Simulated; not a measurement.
# Metal on semiconductor: SiC/ZrB2, part 3 of 4

Aim: where the metal's Fermi level sits in the semiconductor's gap in SiC/ZrB2, and what the stack passes. The semiconductor is SiC zinc blende(111), undoped, with its far face capped by hydrogen, and the metal is ZrB2 AlB2(0001), with SiC wurtzite(0001) between them (whole bilayers). After relaxation the nearest pair at the metal is Zr–Si at 2.85 Å, at a slant. The common net has a side of 3.097 Å, which strains the semiconductor by +0.0 %, the layer between by +0.2 % and the metal by -2.6 %, against typed lattice constants near PBE's. The first steps treat the bulk crystals alone.

PBE DFT, plane waves, PAW files (the session's first sound run).

So far. Step 4 (Relaxing the interfaces): The largest force component on a free atom ends at 0.032 eV/Å. At one or more of this run's solves the program warned of density in the dipole ramp over its bound, where dipole, forces and levels can be off.

### Step 5. T(E) from the semiconductor into the metal, atomic planes in the barrier 8, gap between the electrodes 12.37 Å

This step: PBE DFT, plane waves, PAW files; ballistic transmission by layer matching between semi-infinite leads.

System of this step: SiC/ZrB2. The cell holds 41 atoms: 11 C, 11 Si, 6 Zr, 12 B and 1 H. Cell: a = 3.097 Å, b = 3.097 Å, c = 62.985 Å, α = 90.0°, β = 90.0°, γ = 120.0°. Regions: left electrode, 14 atoms (7 C and 7 Si); barrier, 8 atoms (4 C and 4 Si); right electrode, 18 atoms (6 Zr and 12 B). Vacuum lies along c.

The semiconductor is one lead and the metal the other. The lead's open channels mark its band edges against the Fermi level.

Input file input.yaml:

```yaml
crystal:
  lattice:
    - [3.097, 0.0, 0.0]
    - [-1.5485, 2.6820806755, 0.0]
    - [0.0, 0.0, 62.9850297973]
  atoms:
    - { symbol: C, position: [0.66666667, 0.33333333, 0.1286019873] }
    - { symbol: Si, position: [0.0, 0.0, 0.1386378535] }
    - { symbol: C, position: [0.0, 0.0, 0.1687491848] }
    - { symbol: Si, position: [0.33333333, 0.66666667, 0.178785051] }
    - { symbol: C, position: [0.33333333, 0.66666667, 0.2088963823] }
    - { symbol: Si, position: [0.66666667, 0.33333333, 0.2189322485] }
    - { symbol: C, position: [0.66666667, 0.33333333, 0.2490435798] }
    - { symbol: Si, position: [0.0, 0.0, 0.259079446] }
    - { symbol: C, position: [0.0, 0.0, 0.2891907773] }
    - { symbol: Si, position: [0.33333333, 0.66666667, 0.2992266435] }
    - { symbol: C, position: [0.33333333, 0.66666667, 0.3293379748] }
    - { symbol: Si, position: [0.66666667, 0.33333333, 0.339373841] }
    - { symbol: C, position: [0.66666667, 0.33333333, 0.3694901229] }
    - { symbol: Si, position: [0.0, 0.0, 0.3795119285] }
    - { symbol: C, position: [0.0, 0.0, 0.4096189959] }
    - { symbol: Si, position: [0.33333333, 0.66666667, 0.4197206126] }
    - { symbol: C, position: [0.33333333, 0.66666667, 0.4499288316] }
    - { symbol: Si, position: [0.0, 0.0, 0.4600050917] }
    - { symbol: C, position: [0.0, 0.0, 0.4902190443] }
    - { symbol: Si, position: [0.33333333, 0.66666667, 0.5002846475] }
    - { symbol: C, position: [0.33333333, 0.66666667, 0.5304095654] }
    - { symbol: Si, position: [0.0, 0.0, 0.5406743016] }
    - { symbol: Zr, position: [0.33333333, 0.66666667, 0.5759182083] }
    - { symbol: B, position: [0.66666667, 0.33333333, 0.6036666398] }
    - { symbol: B, position: [0.0, 0.0, 0.6038640967] }
    - { symbol: Zr, position: [0.33333333, 0.66666667, 0.6324145896] }
    - { symbol: B, position: [0.66666667, 0.33333333, 0.6609087996] }
    - { symbol: B, position: [0.0, 0.0, 0.6609087996] }
    - { symbol: Zr, position: [0.33333333, 0.66666667, 0.6894030097] }
    - { symbol: B, position: [0.66666667, 0.33333333, 0.7178972197] }
    - { symbol: B, position: [0.0, 0.0, 0.7178972197] }
    - { symbol: Zr, position: [0.33333333, 0.66666667, 0.7463914298] }
    - { symbol: B, position: [0.66666667, 0.33333333, 0.7748856399] }
    - { symbol: B, position: [0.0, 0.0, 0.7748856399] }
    - { symbol: Zr, position: [0.33333333, 0.66666667, 0.8033798499] }
    - { symbol: B, position: [0.66666667, 0.33333333, 0.83187406] }
    - { symbol: B, position: [0.0, 0.0, 0.83187406] }
    - { symbol: Zr, position: [0.33333333, 0.66666667, 0.8603682701] }
    - { symbol: B, position: [0.66666667, 0.33333333, 0.8888624801] }
    - { symbol: B, position: [0.0, 0.0, 0.8888624801] }
    - { symbol: H, position: [0.66666667, 0.33333333, 0.1111375199] }
kpoints:
  mp_grid: { grid: [12, 12, 1] }
scf:
  occupations: { method: fermi_dirac, width: 0.1 }
  max_iter: 150
hamiltonian:
  xc: pbe
efield:
  axis: 3
  dipole_correction: true
output:
  transmission:
    kmesh: [18, 18]
    e_range: [-2.5, 2.5]
    de: 0.05
    leads: [[5, 7], [31, 34]]
  dos: { projected: true, e_range: [-6, 5], de: 0.05 }
  write_potential: true
  write_density: true
  volumetric_format: npy
  elf: true
```

The run is started by

```sh
dft run input.yaml --threads 4 --pin off --max-ram 10240MiB --backend cpu --events-out ev --progress --plain --runs-dir out
```

Numbers of over 12 decimals in the logs are rounded to 6 here.

Output:

```text
[...]
Crystal: 41 atoms, lattice volume = 523.179 Å³
Basis set: ecut = 420 eV, 10171 PW (Γ)
Bands: 140, of which v1, the nominal top of the filled ones, is band 99 counted from 1 (98 counted from 0)
Symmetry: 6 space group operations
[...]
k-points: 19 of 144 (time reversal used)
[...]
SCF iter   1: F=—  HF=-36763.759789 eV  |F-HF|=—  |Δ(HF+E_count)|=         —  Δρ=4.20e-3  dr2=5.44e0  ethr=1.77e-3  p=-0.153 e·Å  D=-5.30e-2 V/Å  ΔV_dip=3.34 eV  dr2_dipole=2.32e0  V_vac-E_F(+/−)=6.28/2.92 eV  ⟨swp⟩=10.4  Hψ=15947  notcnv=0  defer=205
[...]
SCF iter  18: F=-36763.608571 eV  HF=-36763.608571 eV  |F-HF|=4.46e-8  |Δ(HF+E_count)|=   3.02e-8  Δρ=1.70e-6  dr2=4.30e-8  ethr=5.08e-11  p=-0.152 e·Å  D=-5.26e-2 V/Å  ΔV_dip=3.31 eV  dr2_dipole=2.96e-8  V_vac-E_F(+/−)=6.17/2.86 eV  ⟨swp⟩=25.0  Hψ=14288  notcnv=0
[...]
SCF 1 converged in 18 iterations: F = -36763.608571 eV  dr2 = 4.30e-8
[...]
transmission: 199 of 1961 steps passed
transmission: 393 of 1961 steps passed
[...]
transmission: 1961 of 1961 steps passed
WARN: The output density's exchange-correlation potential varies sharply where the density is thin. Do not read a vacuum level from v_tot or v_xc, or from such a field of the output density. On a cell that repeats whose density bears no net charge and no dipole along the vacuum's axis use v_es (v_loc + v_h of the components); under efield.dipole_correction with no amplitude use v_es + v_field, which holds any externa [...]
SCF converged after 18 iterations
Free energy (F): -36763.608571 eV
[...]
Internal energy: -36763.483799 eV  (E = F + TS)
E sigma→0 (E₀):  -36763.546185 eV
Entropy (-TS):   -0.124772 eV (-3.043 meV/atom)
Fermi energy:    9.285648 eV
Dipole field:    D = -0.052430 V/Å  (p = -0.151590 e·Å, saw-weighted, corrected)
Work function:   Φ+ = 6.1619 eV (in doubt: plateau slope 3.6e-2 eV/Å)   Φ− = 2.8633 eV
[...]
--- Band table (eV; the first three rows and the last of 19) ---
  k-point 0: bands = [... 95 lower, 9.5272, 9.7888, 10.2605, 10.2605, 10.3069, 10.3942, 10.3942, 10.5931, ... 37 higher]
  k-point 1: bands = [... 95 lower, 9.2249, 9.5689, 9.8279, 10.0857, 10.4308, 10.4722, 10.5081, 10.7248, ... 37 higher]
  k-point 2: bands = [... 95 lower, 8.7693, 8.8149, 9.0287, 9.5937, 10.4611, 10.7053, 10.8085, 10.9761, ... 37 higher]
  k-point 18: bands = [... 95 lower, 6.9717, 7.0553, 8.6123, 9.5743, 9.5743, 11.0678, 11.1928, 11.2517, ... 37 higher]
--- Transmission ---
  basis      : 73 plane waves across, 53 finite elements along
  points     : 37, standing for a mesh of 18 x 18
  energies   : 101 from -2.500000 to 2.500000 eV about the Fermi level, 0.050000 eV apart; the leads are filled to 0.000000 eV, and channels, transmission and decay are at 0.000000 eV
  crystal 0  : C1Si1, at the sites [5, 7], period 2.5287 Å, over 21.49 Å; its Hamiltonian steps by up to 38.4 meV: too much for a lead, lay more layers or, if its atoms are ordered, name the step of that order
    offset         : up to 0.0000 Å between an atom of the period and one for which it stands
    channels       : 9.259259e-3 a spin
    conductance    : none, the energies end too early or step too widely for 300 K: set another output.transmission.e_range or a lower de, or, where they end at an eighth of basis.ecutwfc, a higher one
    slowest decay  : 0.0902 /Å at (0.4444, 0.0000)
  crystal 1  : Zr1B2, at the sites [31, 34], period 3.5894 Å, over 17.95 Å; its Hamiltonian steps by up to 140.7 meV: too much for a lead, lay more layers or, if its atoms are ordered, name the step of that order
[...]
channels       : 2.067901e-1 a spin
[...]
slowest decay  : 0.0205 /Å at (0.2222, 0.2222)
  junction   : crystal 0 to crystal 1, 19.48 to 45.42 Å
    transmission   : 0.000000e0 a spin
[...]
```

Wall time 5.7 min (4 threads of Arm Neoverse N1, shared host); peak memory 2.7 GiB; 22 min of CPU time.

Numbers from this step:

| Item | Value |
| --- | --- |
| free energy | -36763.6086 eV |
| Fermi energy | 9.286 eV |
| level to which the leads are filled | 0 eV from the Fermi level |
| transmission at the Fermi level (a spin, zone mean) | 0 |
| channels of the lower lead | 0.009259 |
| channels of the upper lead | 0.2068 |
| potential step in the lower lead | 38.4 meV |
| potential step in the upper lead | 140.7 meV |

One spin. Transmission, zone mean against energy, zero at the Fermi level:

```
energy (eV)  transmission, zone mean
      -2.50                   0.0210
      -2.35                   0.0608
      -2.25                   0.0495
      -2.10                   0.0454
      -1.95                   0.0220
      -1.80                   0.0179
      -1.70                   0.0183
      -1.55                  0.00609
      -1.40                   1.2e-4
      -1.30                        0
      -1.15                        0
      -1.00                        0
      -0.90                        0
      -0.75                        0
      -0.60                        0
      -0.45                        0
      -0.35                        0
      -0.20                        0
      -0.05                        0
       0.00                        0
       0.05                        0
       0.20                        0
       0.35                        0
       0.45                        0
       0.60                   2.2e-8
       0.75                   2.7e-5
       0.90                   6.5e-5
       1.00                   8.5e-5
       1.15                   9.6e-4
       1.30                  0.00156
       1.40                  0.00290
       1.55                   0.0123
       1.65                   0.0583
       1.70                   0.0373
       1.80                   0.0451
       1.95                    0.107
       2.10                    0.124
       2.25                    0.175
       2.35                    0.177
       2.50                    0.260
```

One spin. The open channels, zone mean by energy, zero at the Fermi level:

```
energy (eV)  lower lead  upper lead
      -2.50        1.17       0.540
      -2.35       0.972       0.809
      -2.25       0.769        1.04
      -2.10       0.620        1.04
      -1.95       0.472       0.889
      -1.80       0.380       0.815
      -1.70       0.324       0.769
      -1.55       0.157       0.731
      -1.40     0.00926       0.787
      -1.30           0       0.676
      -1.15           0       0.639
      -1.00           0       0.472
      -0.90           0       0.528
      -0.75           0       0.546
      -0.60           0       0.318
      -0.45           0       0.262
      -0.35           0       0.225
      -0.20           0       0.299
      -0.05           0       0.225
       0.00     0.00926       0.207
       0.05     0.00926       0.207
       0.20      0.0278       0.336
       0.35      0.0648       0.522
       0.45       0.102       0.559
       0.60       0.139       0.707
       0.75       0.176       0.725
       0.90       0.176       0.769
       1.00       0.213       0.849
       1.15       0.306        1.05
       1.30       0.306        1.15
       1.40       0.343        1.22
       1.55       0.361        1.38
       1.70       0.472        1.40
       1.80       0.528        1.60
       1.95       0.565        1.60
       2.10       0.602        1.64
       2.25       0.639        1.69
       2.35       0.639        1.61
       2.50       0.806        1.67
```

Projected DOS an atom over height of the atomic layer and energy from the Fermi level. Layers: H C Si C Si C Si C Si C Si C Si C Si C Si C Si C Si C Si Zr B2 Zr B2 Zr B2 Zr B2 Zr B2 Zr B2; projections on atoms miss part of the total, and the computed bands can run out at the top of the range; a column is the mean of 3 neighbouring layers, the last of those left over.

Ten even steps from '0' (0.00 states/eV) to '9' (1.01 states/eV), each cell a mean:
```
223232366966
223232355845
223222354646
123232254735
111112244644
011111243533
000011153533
000000033522
000000011211
000000000103
000000010118
000000031213
000000032325
121211134532
242423275668
364645344544
364546446664
364546555653
365645444342
354544333332
343434332222
333333222222
```
Columns: height of the atomic layer (Å) from 7.94 to 55.1 (not evenly spaced); rows upwards: energy from the Fermi level (eV) from -6 to 5.

Electrostatic potential energy in the ca plane at fractional y = 0.333, with atoms of C and Si and B and H within 0.2 Å of it. With pseudopotentials it is smooth inside the atoms' cores, unlike the true potential.

Ten even steps from '0' (-28 eV) to '9' (11 eV), each cell a mean:
```
99999889999988999998899988888767888788876788
99999999999999999999999999997201699999710179
99999999999999999999999999996000599999600059
99999999999999999999999999998302799899720279
99998889999888999988899987788877887778887888
89987778998777899877788865578888876557888887
89987668998766899866688764468888875457888887
89987778998777899877789875678888886567888887
```
Columns run along c (16.0 Å, from fractional 0.43 to 0.69 of the cell; values clipped at the 3rd and 97th percentile), rows up along a (3.1 Å). Atoms in or near the plane, at fractional coordinates: B at (0.60, 0.67), B at (0.66, 0.67).

Valence density in the ca plane at fractional y = 0.333, with atoms of C and Si and B and H within 0.2 Å of it. It is the smooth field of the valence electrons, not physical close to the nuclei.

Ten even steps from '0' (0.0 e/Å³) to '9' (1.8 e/Å³), each cell a mean:
```
00000000000000000001134421001111000122211235
00000000000000000014579731000000000111113579
00000000000000000038999841000000000110014699
00000000000000000013568731000000000121113478
00000000000000000000124421001111000122211234
00000000000000000000012211112332111122110012
00000000000000000000001111112443111222100001
00000000000000000000012211112332111122110012
```
Columns run along c (16.0 Å, from fractional 0.00 to 0.25 of the cell), rows up along a (3.1 Å). Atoms in or near the plane, at fractional coordinates: C at (0.13, 0.67), Si at (0.22, 0.67), C at (0.25, 0.67), H at (0.11, 0.67).

ELF in the ca plane at fractional y = 0.333, with atoms of C and Si and B and H within 0.2 Å of it. It is the smooth field of the valence electrons, not physical close to the nuclei.

Ten even steps from '0' (0.00 × 1e-1) to '9' (9.95 × 1e-1), each cell a mean:
```
00000000000000013677668874113454212577535678
00000000000000037999964674000111001332148864
00000000000000148999950363000000001212348840
00000000000000037999865774000111001343247865
00000000000000002566568874113554212577534568
00000000000000000001236653346887424577621246
00000000000000000000023432457898434566520023
00000000000000000011246753246787323577631246
```
Columns run along c (16.0 Å, from fractional 0.00 to 0.25 of the cell), rows up along a (3.1 Å). Atoms in or near the plane, at fractional coordinates: C at (0.13, 0.67), Si at (0.22, 0.67), C at (0.25, 0.67), H at (0.11, 0.67).

The semiconductor's channels close between -1.40 and +0.00 eV. In the worse lead the potential repeats within 141 meV, which the program flags as too much for a lead, so the metal lead, which has this step, is on the short side. At one or more of this run's solves the program warned of density in the dipole ramp over its bound, where dipole, forces and levels can be off.

(Part 3 of 4 ends here.)

[Logs are printed without paths, hosts, clocks, repeated set-up lines and the standing remarks that a program may print on its own settings, such as how far it seeks lower states.]

[Hosts, paths, dates, database ids (printed as entryN), source tags and the programs' standing remarks are cut or masked in the printed files.]
